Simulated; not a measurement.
# Simulated STM of Ni(110)-(2x1)-N added row, part 3 of 4

Wanted: filled- and empty-state images of Ni(110)-(2x1)-N added row.

Plane-wave DFT, LDA, built-in PAW (the session's first sound run).

So far, work function, upper face (eV): step 2 (relaxing the slab) 5.40; step 3 (images and spectra) 5.39.

## 4. Another functional: hamiltonian.xc = "r2scan"

This step: plane-wave DFT, r2SCAN, built-in PAW; Tersoff-Hamann images, but for the change named below.

The geometry is kept and the functional is r2SCAN; other changes against the main runs: but for the change named below files and cutoff 420 → 500.

File input.yaml:

```yaml
crystal:
  lattice:
    - [3.52, 0.0, 0.0]
    - [0.0, 4.9780317396, 0.0]
    - [0.0, 0.0, 22.0780317396]
  atoms:
    - { symbol: Ni, position: [0.0, 0.0, 0.3849980877], spin: 0.7 }
    - { symbol: Ni, position: [0.0, 0.5, 0.3849980877], spin: 0.7 }
    - { symbol: Ni, position: [0.5, 0.25, 0.4413666965], spin: 0.7 }
    - { symbol: Ni, position: [0.5, 0.75, 0.4413666965], spin: 0.7 }
    - { symbol: Ni, position: [0.0, 0.0, 0.4893795035], spin: 0.7 }
    - { symbol: Ni, position: [0.0, 0.5, 0.4948638187], spin: 0.7 }
    - { symbol: Ni, position: [0.5, 0.2598118665, 0.5480855748], spin: 0.7 }
    - { symbol: Ni, position: [0.5, 0.7401881335, 0.5480855748], spin: 0.7 }
    - { symbol: Ni, position: [0.0, 0.0, 0.5993038139], spin: 0.7 }
    - { symbol: "N", position: [0.5, 0.0, 0.6036022296] }
magnetization:
  spin_polarized: true
kpoints:
  mp_grid: { grid: [18, 12, 1] }
hamiltonian:
  xc: r2scan
scf:
  occupations: { method: fermi_dirac, width: 0.05 }
  convergence: { dr2_threshold: 1.0e-09 }
  n_extra_bands: 22
efield:
  axis: 3
  dipole_correction: true
  ramp_position: 0.97
  ramp_width: 0.06
output:
  band_densities: [{ e_range: [-1.0, 0] }, { e_range: [0, 1.0] }]
  write_potential: true
  write_density: true
  volumetric_format: npy
```

The run is started by

```sh
$ dft run input.yaml --threads 8 --pin off --max-ram 12288MiB --backend cpu --events-out ev --progress --plain --runs-dir out
```

Numbers of over 12 decimals in the logs are rounded to 6 here.

Output:

```text
[...]
Crystal: 10 atoms, lattice volume = 386.866 Å³
Basis set: ecut = 500 eV, 9835 PW (Γ), exchange–correlation on 108×160×648 points (64 copies of the dense FFT grid, shifted against one another)
Bands: 106, of which v1, the nominal top of the filled ones, is band 84 counted from 1 (83 counted from 0)
Symmetry: 4 space group operations
k-points: 70 of 216
[...]
Starting moments: Σ|m| = 6.3 μB on 9 of 10 sites
[...]
SCF iter   1: F=—  HF=-52977.663487 eV  |F-HF|=—  |Δ(HF+E_count)|=         —  Δρ=3.28e-2 (↑2.86e-2 ↓3.28e-2)  dr2=1.29e1  dr2_τ=2.10e-1  dr2_m=1.30e0  M=7.364 μB ∫|m|=7.759 μB  β_m=1.00  ethr=3.10e-3  p=0.000 e·Å  D=7.44e-8 V/Å  ΔV_dip=-0.00 eV  dr2_dipole=1.55e-1  V_vac-E_F(+/−)=7.39/7.39 eV  ⟨swp⟩=9.4  Hψ=76527  notcnv=0  defer=794
[...]
SCF iter  35: F=-52987.525418 eV  HF=-52987.525418 eV  |F-HF|=2.84e-10  |Δ(HF+E_count)|=  5.09e-11  Δρ=2.19e-7 (↑6.86e-8 ↓2.19e-7)  dr2=2.64e-10  dr2_τ=5.77e-13  dr2_m=3.77e-11  M=6.189 μB ∫|m|=7.389 μB  ethr=1.00e-12  p=-0.088 e·Å  D=-4.11e-2 V/Å  ΔV_dip=0.91 eV  dr2_dipole=6.95e-12  V_vac-E_F(+/−)=5.08/4.18 eV  ⟨swp⟩=6.3  Hψ=41135  notcnv=0
SCF 1 converged in 35 iterations: F = -52987.525418 eV  dr2 = 2.64e-10
[...]
Symmetry: 2 space group operations
k-points: 70 of 216 (time reversal used)
[...]
SCF iter   1: F=—  HF=-52987.525418 eV  |F-HF|=—  |Δ(HF+E_count)|=         —  Δρ=2.19e-7 (↑6.91e-8 ↓2.19e-7)  dr2=2.63e-10  dr2_τ=5.84e-13  dr2_m=3.79e-11  M=6.189 μB ∫|m|=7.389 μB  ethr=1.00e-12  p=-0.088 e·Å  D=-4.11e-2 V/Å  ΔV_dip=0.91 eV  dr2_dipole=6.69e-12  V_vac-E_F(+/−)=5.08/4.18 eV  ⟨swp⟩=1.4  Hψ=56562  notcnv=0
efield: sawtooth ramp at fractional position 0.9700 (kept from the solve that this one continues, or follows in the run), width 0.0600; the density the first Hamiltonian is built on has a dipole p = -0.088 e·Å; the dipole correction subtracts the counter field D = -4.11e-2 V/Å, which shifts the + side's vacuum level by +0.91 eV against the − side's; the planar-averaged density in the ramp window peaks in size at 2.4e-6 e/Å³
[...]
SCF iter   2: F=—  HF=-52987.525418 eV  |F-HF|=—  |Δ(HF+E_count)|=   8.19e-9  Δρ=5.63e-6 (↑1.14e-6 ↓5.63e-6)  dr2=3.49e-7  dr2_τ=3.04e-10  dr2_m=1.89e-8  M=6.189 μB ∫|m|=7.389 μB  β_m=1.20  ethr=1.00e-12  p=-0.088 e·Å  D=-4.11e-2 V/Å  ΔV_dip=0.91 eV  dr2_dipole=5.42e-8  V_vac-E_F(+/−)=5.08/4.18 eV  ⟨swp⟩=2.0  Hψ=56535  notcnv=0
[...]
SCF iter   4: F=—  HF=-52987.525418 eV  |F-HF|=—  |Δ(HF+E_count)|=   1.29e-8  Δρ=1.76e-6 (↑1.33e-6 ↓1.76e-6)  dr2=8.29e-8  dr2_τ=8.94e-11  dr2_m=3.28e-10  M=6.189 μB ∫|m|=7.389 μB  β_m=1.20  ethr=1.00e-12  p=-0.088 e·Å  D=-4.11e-2 V/Å  ΔV_dip=0.91 eV  dr2_dipole=1.32e-8  V_vac-E_F(+/−)=5.08/4.18 eV  ⟨swp⟩=2.0  Hψ=49786  notcnv=0  κ⁻¹=3.8e-1(r=2)
[...]
this state was not tested for a lower state beside it, because the mixer in use, unlike msr1, does not test its closes by its own steps (another_mixer; see scf.mixing.algorithm and scf.lower_state_search)
SCF converged after 35 iterations
an eigenvalue changed by more than its tolerance at an iteration that met the thresholds in force, so the SCF went on 2 times, its first undamped step at iteration 33: the last check found none over its tolerance
Magnetization: 6.1892 μB (86.5946 up, 80.4054 down)
Absolute magnetization: 7.3962 μB (∫|ρ↑−ρ↓|, with the PAW one-centre terms)
[...]
Per-site moments (μB) at R_I (Å): [(0.949112, 0.950621), (1.014377, 1.000568), (0.777473, 0.972118), (0.777473, 0.972118), (0.873076, 0.950621), (0.860422, 1.000568), (0.567961, 0.735025), (0.567961, 0.735025), (0.084252, 0.727055), (0.066820, 0.727055)]
Free energy (F): -52987.525418 eV
[...]
Internal energy: -52987.443364 eV  (E = F + TS)
E sigma→0 (E₀):  -52987.484391 eV
Entropy (-TS):   -0.082055 eV (-8.205 meV/atom)
Fermi energy:    1.387593 eV
Dipole field:    D = -0.041090 V/Å  (p = -0.087848 e·Å, saw-weighted, corrected)
Work function:   Φ+ = 5.0843 eV   Φ− = 4.1771 eV
[...]
--- Band table (eV; the first three rows and the last of 140) ---
  k-point 0 ↑: bands = [... 80 lower, 0.3582, 0.3634, 0.4066, 0.5490, 0.6963, 0.9357, 1.0187, 2.1078, ... 18 higher]
  k-point 1 ↑: bands = [... 80 lower, 0.3447, 0.3519, 0.3944, 0.5364, 0.7324, 0.8663, 0.9787, 1.7078, ... 18 higher]
  k-point 2 ↑: bands = [... 80 lower, 0.3024, 0.3075, 0.4027, 0.4947, 0.6705, 0.8001, 0.8781, 1.1999, ... 18 higher]
  k-point 69 ↓: bands = [... 80 lower, 1.3875, 1.6676, 1.7294, 1.9009, 1.9508, 2.2132, 2.3607, 2.4254, ... 18 higher]
--- Band densities, each state counted as filled ---
  window                                       electrons  max residual (eV)  cut levels
  e_range: [-1, 0]                  3.611111 + 10.513889             2.9e-6           0
  e_range: [0, 1]                    1.648148 + 6.875000             4.2e-4           0
```

It took 15 min on 8 threads of Arm Neoverse V1, shared host; peak memory 7.9 GiB; 2 h of CPU time.

This step gave:

| Item | Value |
| --- | --- |
| energy at zero smearing | -52987.4844 eV |
| total moment | 6.189 μB |
| work function, upper face | 5.084 eV |
| work function, lower face | 4.177 eV |
| dipole along the normal | -0.08785 e·Å |
| decay constant at -1 V | 1.346 Å⁻¹ |
| decay constant at +1 V | 1.293 Å⁻¹ |
| step between the vacuum levels | 0.9072 eV |

Tip height over the top atom over a1 and a2. Constant current at the density 1.375e-05 e/Å^3, sample bias -1 V.

Values in Å, 12 rows by 16 columns, each cell a mean:
```
3.74 3.73 3.71 3.68 3.65 3.61 3.58 3.55 3.55 3.56 3.59 3.63 3.66 3.70 3.72 3.73
3.68 3.67 3.66 3.63 3.59 3.56 3.52 3.50 3.49 3.51 3.54 3.57 3.61 3.64 3.66 3.68
3.59 3.59 3.57 3.54 3.51 3.47 3.43 3.41 3.41 3.42 3.45 3.48 3.52 3.55 3.58 3.59
3.45 3.44 3.43 3.40 3.36 3.33 3.30 3.27 3.27 3.28 3.31 3.34 3.38 3.41 3.43 3.45
3.31 3.31 3.29 3.26 3.23 3.20 3.17 3.15 3.14 3.15 3.18 3.21 3.25 3.28 3.30 3.31
3.23 3.22 3.20 3.18 3.15 3.12 3.09 3.07 3.06 3.07 3.10 3.13 3.16 3.19 3.21 3.22
3.27 3.26 3.25 3.22 3.19 3.16 3.13 3.11 3.10 3.11 3.14 3.17 3.20 3.23 3.25 3.27
3.40 3.39 3.37 3.35 3.31 3.28 3.25 3.22 3.22 3.23 3.26 3.29 3.33 3.36 3.38 3.40
3.53 3.53 3.51 3.48 3.45 3.41 3.38 3.35 3.35 3.36 3.39 3.43 3.46 3.49 3.52 3.53
3.65 3.65 3.63 3.60 3.57 3.53 3.49 3.47 3.47 3.48 3.51 3.54 3.58 3.61 3.64 3.65
3.72 3.71 3.69 3.67 3.63 3.60 3.56 3.54 3.53 3.54 3.57 3.61 3.65 3.68 3.70 3.72
3.75 3.74 3.72 3.70 3.66 3.63 3.59 3.57 3.56 3.57 3.60 3.64 3.68 3.71 3.73 3.75
```
Columns: a1 from 0 to 0.963; rows upwards: a2 from 0 to 0.95.

Tip height over the top atom over a1 and a2. Constant current at the density 1.427e-05 e/Å^3, sample bias -1 V, tip polarisation 0.4 along the up spin.

Ten even steps from '_' (3.03 Å) to '@' (3.76 Å):
```
@@@@@@@@@@@@@@%%%%%%################%%%%%%@@@@@@@@@@@@
@@@@@@@@@@%%%%%%%%########****########%%%%%%%%@@@@@@@@
@@@@%%%%%%%%%%######****************######%%%%%%%%%%@@
%%%%%%%%########******++++++++++++******########%%%%%%
########********++++++++========++++++++********######
********++++++++======------------======++++++++******
++++==========------::::::::::::::::------==========++
------------::::::::................::::::::----------
::::::::::::........________________........::::::::::
::::::::........________________________........::::::
::::::::::::........________________........::::::::::
------------::::::::................::::::::----------
++++==========------::::::::::::::::------==========++
********++++++++======------------======++++++++******
########********++++++++========++++++++********######
%%%%%%%%########******++++++++++++******########%%%%%%
@@@@%%%%%%%%%%######****************######%%%%%%%%%%@@
@@@@@@@@@@%%%%%%%%########****########%%%%%%%%@@@@@@@@
@@@@@@@@@@@@@@%%%%%%################%%%%%%@@@@@@@@@@@@
@@@@@@@@@@@@@@%%%%%%################%%%%%%@@@@@@@@@@@@
```
Columns: a1 from 0 to 0.963; rows upwards: a2 from 0 to 0.95.

Tip height over the top atom over a1 and a2. Constant current at the density 1.297e-05 e/Å^3, sample bias +1 V.

Values in Å, 12 rows by 16 columns, each cell a mean:
```
3.73 3.72 3.71 3.70 3.68 3.67 3.65 3.65 3.64 3.65 3.66 3.67 3.69 3.71 3.72 3.72
3.66 3.66 3.65 3.63 3.62 3.60 3.59 3.58 3.58 3.58 3.59 3.61 3.62 3.64 3.65 3.66
3.56 3.55 3.54 3.53 3.51 3.49 3.48 3.47 3.47 3.47 3.48 3.50 3.52 3.53 3.55 3.55
3.38 3.37 3.36 3.35 3.33 3.31 3.30 3.29 3.29 3.29 3.31 3.32 3.34 3.36 3.37 3.38
3.19 3.18 3.18 3.16 3.15 3.13 3.12 3.11 3.11 3.11 3.12 3.14 3.15 3.17 3.18 3.19
3.05 3.05 3.04 3.03 3.02 3.01 3.00 2.99 2.99 2.99 3.00 3.01 3.02 3.03 3.04 3.05
3.12 3.12 3.11 3.10 3.08 3.07 3.06 3.05 3.05 3.05 3.06 3.07 3.09 3.10 3.11 3.12
3.31 3.30 3.29 3.28 3.26 3.24 3.23 3.22 3.22 3.23 3.24 3.25 3.27 3.28 3.30 3.31
3.48 3.48 3.47 3.45 3.44 3.42 3.41 3.40 3.39 3.40 3.41 3.43 3.44 3.46 3.47 3.48
3.63 3.63 3.62 3.60 3.58 3.57 3.55 3.55 3.54 3.55 3.56 3.57 3.59 3.61 3.62 3.63
3.71 3.70 3.69 3.68 3.66 3.65 3.63 3.63 3.62 3.63 3.64 3.65 3.67 3.69 3.70 3.71
3.74 3.74 3.73 3.71 3.70 3.68 3.67 3.66 3.66 3.66 3.67 3.69 3.70 3.72 3.73 3.74
```
Columns: a1 from 0 to 0.963; rows upwards: a2 from 0 to 0.95.

Tip height over the top atom over a1 and a2. Constant current at the density 1.075e-05 e/Å^3, sample bias +1 V, tip polarisation 0.4 along the up spin.

Values in Å, 12 rows by 16 columns, each cell a mean:
```
3.71 3.71 3.70 3.69 3.68 3.67 3.66 3.65 3.65 3.66 3.66 3.67 3.68 3.70 3.71 3.71
3.65 3.65 3.64 3.63 3.62 3.60 3.60 3.59 3.59 3.59 3.60 3.61 3.62 3.63 3.64 3.65
3.55 3.54 3.53 3.52 3.51 3.50 3.49 3.48 3.48 3.48 3.49 3.50 3.51 3.53 3.54 3.54
3.37 3.37 3.36 3.35 3.34 3.33 3.32 3.31 3.31 3.31 3.32 3.33 3.34 3.35 3.36 3.37
3.19 3.18 3.18 3.17 3.16 3.15 3.15 3.14 3.14 3.14 3.15 3.16 3.16 3.17 3.18 3.19
3.06 3.05 3.05 3.05 3.04 3.04 3.03 3.03 3.03 3.03 3.03 3.04 3.04 3.05 3.05 3.06
3.12 3.12 3.12 3.11 3.10 3.09 3.09 3.09 3.09 3.09 3.09 3.10 3.10 3.11 3.12 3.12
3.30 3.30 3.29 3.28 3.27 3.26 3.25 3.25 3.25 3.25 3.25 3.26 3.27 3.29 3.30 3.30
3.47 3.47 3.46 3.45 3.44 3.43 3.42 3.41 3.41 3.41 3.42 3.43 3.44 3.46 3.47 3.47
3.62 3.61 3.61 3.60 3.58 3.57 3.56 3.56 3.55 3.56 3.57 3.58 3.59 3.60 3.61 3.62
3.69 3.69 3.68 3.67 3.66 3.65 3.64 3.63 3.63 3.64 3.64 3.65 3.66 3.68 3.69 3.69
3.73 3.73 3.72 3.71 3.70 3.68 3.67 3.67 3.67 3.67 3.68 3.69 3.70 3.71 3.72 3.73
```
Columns: a1 from 0 to 0.963; rows upwards: a2 from 0 to 0.95.

Site moment by atom:

```tsv
atom	site moment (μB)
Ni1	0.95
Ni2	1.01
Ni3	0.78
Ni4	0.78
Ni5	0.87
Ni6	0.86
Ni7	0.57
Ni8	0.57
Ni9	0.08
N10	0.07
```

The work function comes to 5.08 eV, -0.30 eV from the first level.

(Continued in part 4 of 4.)

[Logs are printed without paths, hosts, clocks, repeated set-up lines and the standing remarks that a program may print on its own settings, such as how far it seeks lower states.]

[Hosts, paths, dates, database ids (printed as entryN), source tags and the programs' standing remarks are cut or masked in the printed files.]
